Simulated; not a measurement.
# A breaking trace: 1-atom Al bridge, between Al (111) faces with pyramids, part 7 of 7

When does the contact break, and what does it conduct before?

DFT PBE, plane waves, PAW; relaxation of a junction, electrodes held but for their tips (the session's first sound run).

So far, conductance of the junction (G₀): step 3 (the open system, displacement 0 Å) 1.01; step 9 (displacement 0.9 Å) 0.987; step 11 (displacement 1.2 Å) 0.590; step 13 (displacement 1.5 Å) 0.344; step 15 (displacement 1.9 Å) 0.160.

**18. Transmission between the leads, displacement 2.4 Å**

This step: DFT PBE, plane waves, PAW; transmission of a junction between electrodes.

The transmission is computed for this geometry in the same way.

input.yaml reads:

```yaml
crystal:
  lattice:
    - [8.570134188, 0.0, 0.0]
    - [4.285067094, 7.4219539206, 0.0]
    - [0.0, 0.0, 28.2079869883]
  atoms:
    - { symbol: Al, position: [0.722222222, 0.722222222, 0.0] }
    - { symbol: Al, position: [0.722222222, 0.055555556, 0.0] }
    - { symbol: Al, position: [0.722222222, 0.388888889, 0.0] }
    - { symbol: Al, position: [0.055555556, 0.722222222, 0.0] }
    - { symbol: Al, position: [0.0555555557, 0.0555555557, 0.0] }
    - { symbol: Al, position: [0.0555555557, 0.3888888887, 0.0] }
    - { symbol: Al, position: [0.388888889, 0.722222222, 0.0] }
    - { symbol: Al, position: [0.3888888887, 0.0555555557, 0.0] }
    - { symbol: Al, position: [0.388888889, 0.388888889, 0.0] }
    - { symbol: Al, position: [0.8333333333, 0.8333333333, 0.082689173] }
    - { symbol: Al, position: [0.833333333, 0.166666667, 0.082689173] }
    - { symbol: Al, position: [0.833333333, 0.5, 0.082689173] }
    - { symbol: Al, position: [0.166666667, 0.833333333, 0.082689173] }
    - { symbol: Al, position: [0.1666666667, 0.1666666667, 0.082689173] }
    - { symbol: Al, position: [0.166666667, 0.5, 0.082689173] }
    - { symbol: Al, position: [0.5, 0.833333333, 0.082689173] }
    - { symbol: Al, position: [0.5, 0.166666667, 0.082689173] }
    - { symbol: Al, position: [0.5, 0.5, 0.082689173] }
    - { symbol: Al, position: [0.944444444, 0.944444444, 0.165378344] }
    - { symbol: Al, position: [0.944444444, 0.277777778, 0.165378344] }
    - { symbol: Al, position: [0.944444444, 0.611111112, 0.165378344] }
    - { symbol: Al, position: [0.277777778, 0.944444444, 0.165378344] }
    - { symbol: Al, position: [0.277777778, 0.277777778, 0.165378344] }
    - { symbol: Al, position: [0.277777778, 0.611111111, 0.165378344] }
    - { symbol: Al, position: [0.611111112, 0.944444444, 0.165378344] }
    - { symbol: Al, position: [0.611111111, 0.277777778, 0.165378344] }
    - { symbol: Al, position: [0.611111111, 0.611111111, 0.165378344] }
    - { symbol: Al, position: [0.3872427434, 0.3872427434, 0.2413011384] }
    - { symbol: Al, position: [0.7255145132, 0.3872427434, 0.2413011384] }
    - { symbol: Al, position: [0.3872427434, 0.7255145132, 0.2413011384] }
    - { symbol: Al, position: [0.5, 0.5, 0.3131544439] }
    - { symbol: Al, position: [0.5, 0.5, 0.4097578416] }
    - { symbol: Al, position: [0.5, 0.5, 0.6006061397] }
    - { symbol: Al, position: [0.6121593148, 0.6121593148, 0.6753490672] }
    - { symbol: Al, position: [0.2756813704, 0.6121593148, 0.6753490672] }
    - { symbol: Al, position: [0.6121593148, 0.2756813704, 0.6753490672] }
    - { symbol: Al, position: [0.388888889, 0.388888889, 0.751932483] }
    - { symbol: Al, position: [0.388888889, 0.722222222, 0.751932483] }
    - { symbol: Al, position: [0.3888888887, 0.0555555557, 0.751932483] }
    - { symbol: Al, position: [0.722222222, 0.388888889, 0.751932483] }
    - { symbol: Al, position: [0.722222222, 0.722222222, 0.751932483] }
    - { symbol: Al, position: [0.722222222, 0.055555556, 0.751932483] }
    - { symbol: Al, position: [0.0555555557, 0.3888888887, 0.751932483] }
    - { symbol: Al, position: [0.055555556, 0.722222222, 0.751932483] }
    - { symbol: Al, position: [0.0555555557, 0.0555555557, 0.751932483] }
    - { symbol: Al, position: [0.5, 0.5, 0.834621656] }
    - { symbol: Al, position: [0.5, 0.833333333, 0.834621656] }
    - { symbol: Al, position: [0.5, 0.166666667, 0.834621656] }
    - { symbol: Al, position: [0.833333333, 0.5, 0.834621656] }
    - { symbol: Al, position: [0.8333333333, 0.8333333333, 0.834621656] }
    - { symbol: Al, position: [0.833333333, 0.166666667, 0.834621656] }
    - { symbol: Al, position: [0.166666667, 0.5, 0.834621656] }
    - { symbol: Al, position: [0.166666667, 0.833333333, 0.834621656] }
    - { symbol: Al, position: [0.1666666667, 0.1666666667, 0.834621656] }
    - { symbol: Al, position: [0.611111111, 0.611111111, 0.917310827] }
    - { symbol: Al, position: [0.611111112, 0.944444444, 0.917310827] }
    - { symbol: Al, position: [0.611111111, 0.277777778, 0.917310827] }
    - { symbol: Al, position: [0.944444444, 0.611111112, 0.917310827] }
    - { symbol: Al, position: [0.944444444, 0.944444444, 0.917310827] }
    - { symbol: Al, position: [0.944444444, 0.277777778, 0.917310827] }
    - { symbol: Al, position: [0.277777778, 0.611111111, 0.917310827] }
    - { symbol: Al, position: [0.277777778, 0.944444444, 0.917310827] }
    - { symbol: Al, position: [0.277777778, 0.277777778, 0.917310827] }
kpoints:
  mp_grid: { grid: [4, 4, 1] }
scf:
  occupations: { method: fermi_dirac, width: 0.1 }
hamiltonian:
  xc: pbe
output:
  transmission:
    leads: [[54, 0]]
    e_range: [-0.42, 0.42]
    de: 0.035
    kmesh: [4, 4]
  write_potential: true
  write_density: true
  volumetric_format: npy
```

Run with:

```console
$ dft run input.yaml --threads 16 --pin off --max-ram 61440MiB --backend cuda --events-out ev --progress --plain --runs-dir out --max-vram 78GiB
```

Numbers of over 12 decimals in the logs are rounded to 6 here.

The program printed:

```text
[...]
Crystal: 63 atoms, lattice volume = 1794.229 Å³
Basis set: ecut = 420 eV, 35129 PW (Γ)
Bands: 158, of which v1, the nominal top of the filled ones, is band 95 counted from 1 (94 counted from 0)
Symmetry: 6 space group operations
[...]
k-points: 4 of 16 (time reversal used)
[...]
SCF converged after 7 iterations
[...]
--- Transmission ---
  basis      : 559 plane waves across, 35 finite elements along
  points     : 4, standing for a mesh of 4 x 4
  on the GPU : 4 of these points
[...]
filled         : 0.7 meV under the level at which it is neutral
    channels       : 1.206250e1 a spin
[...]
junction   : crystal 0 to crystal 0, -0.47 to 25.41 Å
    transmission   : 5.963740e-2 a spin
[...]
resistance     : 1.3651e-1 Ω µm² beyond half of each lead's own
```

Elapsed: 38 s, on 1 × NVIDIA GB200 with 16 threads of Arm Neoverse V2, shared host; peak memory 4.6 GiB; 4.9 min of CPU time.

The transmission, one spin by energy, zero at the Fermi level:

energy (eV), transmission, one spin and a bar from the least value:
```
   -0.420     0.0847 ##############################
   -0.385     0.0824 ############################
   -0.350     0.0787 #########################
   -0.315     0.0775 ########################
   -0.245     0.0723 ####################
   -0.210     0.0693 #################
   -0.175     0.0677 ################
   -0.140     0.0658 ###############
   -0.105     0.0663 ###############
   -0.070     0.0671 ################
   -0.035     0.0645 ##############
    0.000     0.0596 ##########
    0.035     0.0559 ######
    0.070     0.0535 #####
    0.105     0.0517 ###
    0.140     0.0507 ##
    0.175     0.0502 ##
    0.210     0.0509 ##
    0.245     0.0510 ###
    0.315     0.0516 ###
    0.350     0.0498 ##
    0.385     0.0484 
    0.420     0.0479
```

The conductance is 0.0598 G₀. The conductance is 0.37 times that of the last run that gave one. The lead's Hamiltonian steps by 21.6 meV, which the program lets pass, though it counts in the error estimate. The largest term of the program's error estimate is 31 %, from the k-mesh.

**19. Side by side**

Times are for 1 × NVIDIA GB200 with 16 threads of Arm Neoverse V2, shared host. The runs compared:

| no. | displacement (Å) | conductance at 300 K (G₀) | time | memory (GiB) |
| --- | --- | --- | --- | --- |
| 1 | 0 | 1.013 | 91 s | 7.7 |
| 2 | 0.3 | 1.096 | 91 s | 6.6 |
| 3 | 0.6 | 1.087 | 85 s | 6.6 |
| 4 | 0.9 | 0.9874 | 83 s | 7.4 |
| 5 | 1.2 | 0.5897 | 86 s | 7.1 |
| 6 | 1.5 | 0.3439 | 39 s | 4.7 |
| 7 | 1.9 | 0.1604 | 38 s | 4.8 |
| 8 | 2.4 | 0.05984 | 38 s | 4.6 |

The runs together. Transmission against energy, zero at the Fermi level:

| energy (eV) | 0 | 0.3 | 0.9 | 1.2 | 1.9 | 2.4 |
| --- | --- | --- | --- | --- | --- | --- |
| -0.420 | 0.740 | 0.879 | 0.995 | 0.724 | 0.230 | 0.0847 |
| -0.385 | 0.750 | 0.894 | 0.997 | 0.715 | 0.224 | 0.0824 |
| -0.350 | 0.753 | 0.911 | 0.996 | 0.700 | 0.214 | 0.0787 |
| -0.315 | 0.782 | 0.924 | 0.996 | 0.691 | 0.210 | 0.0775 |
| -0.280 | 0.813 | 0.947 | 0.993 | 0.674 | 0.201 | 0.0739 |
| -0.245 | 0.834 | 0.963 | 0.994 | 0.666 | 0.196 | 0.0723 |
| -0.210 | 0.864 | 0.990 | 0.993 | 0.652 | 0.188 | 0.0693 |
| -0.175 | 0.896 | 1.01 | 0.993 | 0.642 | 0.183 | 0.0677 |
| -0.140 | 0.971 | 1.03 | 0.993 | 0.632 | 0.178 | 0.0658 |
| -0.105 | 1.01 | 1.1 | 1.01 | 0.633 | 0.179 | 0.0663 |
| -0.070 | 1.06 | 1.03 | 1.00 | 0.624 | 0.179 | 0.0671 |
| -0.035 | 0.960 | 1.05 | 0.983 | 0.610 | 0.172 | 0.0645 |
| 0.000 | 0.987 | 1.07 | 0.986 | 0.591 | 0.160 | 0.0596 |
| 0.035 | 1.04 | 1.12 | 0.985 | 0.570 | 0.150 | 0.0559 |
| 0.070 | 1.11 | 1.18 | 0.985 | 0.554 | 0.144 | 0.0535 |
| 0.105 | 1.18 | 1.23 | 0.990 | 0.543 | 0.139 | 0.0517 |
| 0.140 | 1.26 | 1.29 | 1.00 | 0.537 | 0.136 | 0.0507 |
| 0.175 | 1.36 | 1.37 | 1.03 | 0.537 | 0.135 | 0.0502 |
| 0.210 | 1.50 | 1.48 | 1.09 | 0.549 | 0.136 | 0.0509 |
| 0.245 | 1.64 | 1.60 | 1.16 | 0.556 | 0.136 | 0.0510 |
| 0.280 | 1.80 | 1.75 | 1.25 | 0.567 | 0.136 | 0.0510 |
| 0.315 | 2 | 1.95 | 1.39 | 0.588 | 0.137 | 0.0516 |
| 0.350 | 2.11 | 2.06 | 1.45 | 0.577 | 0.132 | 0.0498 |
| 0.385 | 2.29 | 2.26 | 1.62 | 0.583 | 0.129 | 0.0484 |
| 0.420 | 2.48 | 2.48 | 1.89 | 0.606 | 0.128 | 0.0479 |

**20. Outcome**

```yaml
conductance_at_0_a: 1.01 G₀
conductance_at_0p3_a: 1.10 G₀
conductance_at_0p6_a: 1.09 G₀
conductance_at_0p9_a: 0.987 G₀
conductance_at_1p2_a: 0.590 G₀
conductance_at_1p5_a: 0.344 G₀
conductance_at_1p9_a: 0.160 G₀
conductance_at_2p4_a: 0.0598 G₀
largest_mean_force_between_two_steps_from_the_relaxed_energies: 0.95 nN
```

**Reading.** Along the trace the conductance goes from 1.01 G₀ to 0.0598 G₀, with a maximum of 1.10 G₀ on the way. The mean force, from the relaxations' energies at zero smearing, peaks at 0.95 nN between 0.6 and 0.9 Å and falls to 0.18 nN by the last step, so the contact gives way after its peak and the current then tunnels. From the first step to the last, the distance that grows most is that between a tip atom and the bridge, from 2.79 to 5.38 Å. Only 9 atoms are free. On the relaxations' thin mesh such forces are good to some tenths of a nN. Each step is relaxed from the one before without thermal motion; a real trace also samples thermal rearrangements. Transport is coherent and elastic here: the atoms are frozen, so scattering by vibrations plays no part. The free region is short: held atoms still bear up to 0.5 eV/Å after a relaxation. In 5 runs the program finds the step of the lead's Hamiltonian too large, so longer leads may change the transmission. One term of the program's error estimate for a conductance, of a junction or of the perfect wire, exceeds 1000 % in this session. A cell with an odd number of electrons ran without spin; a level of the scatterer near the Fermi level could split if spin were allowed.

[Logs are printed without paths, hosts, clocks, repeated set-up lines and the standing remarks that a program may print on its own settings, such as how far it seeks lower states.]

[Hosts, paths, dates, database ids (printed as entryN), source tags and the programs' standing remarks are cut or masked in the printed files.]
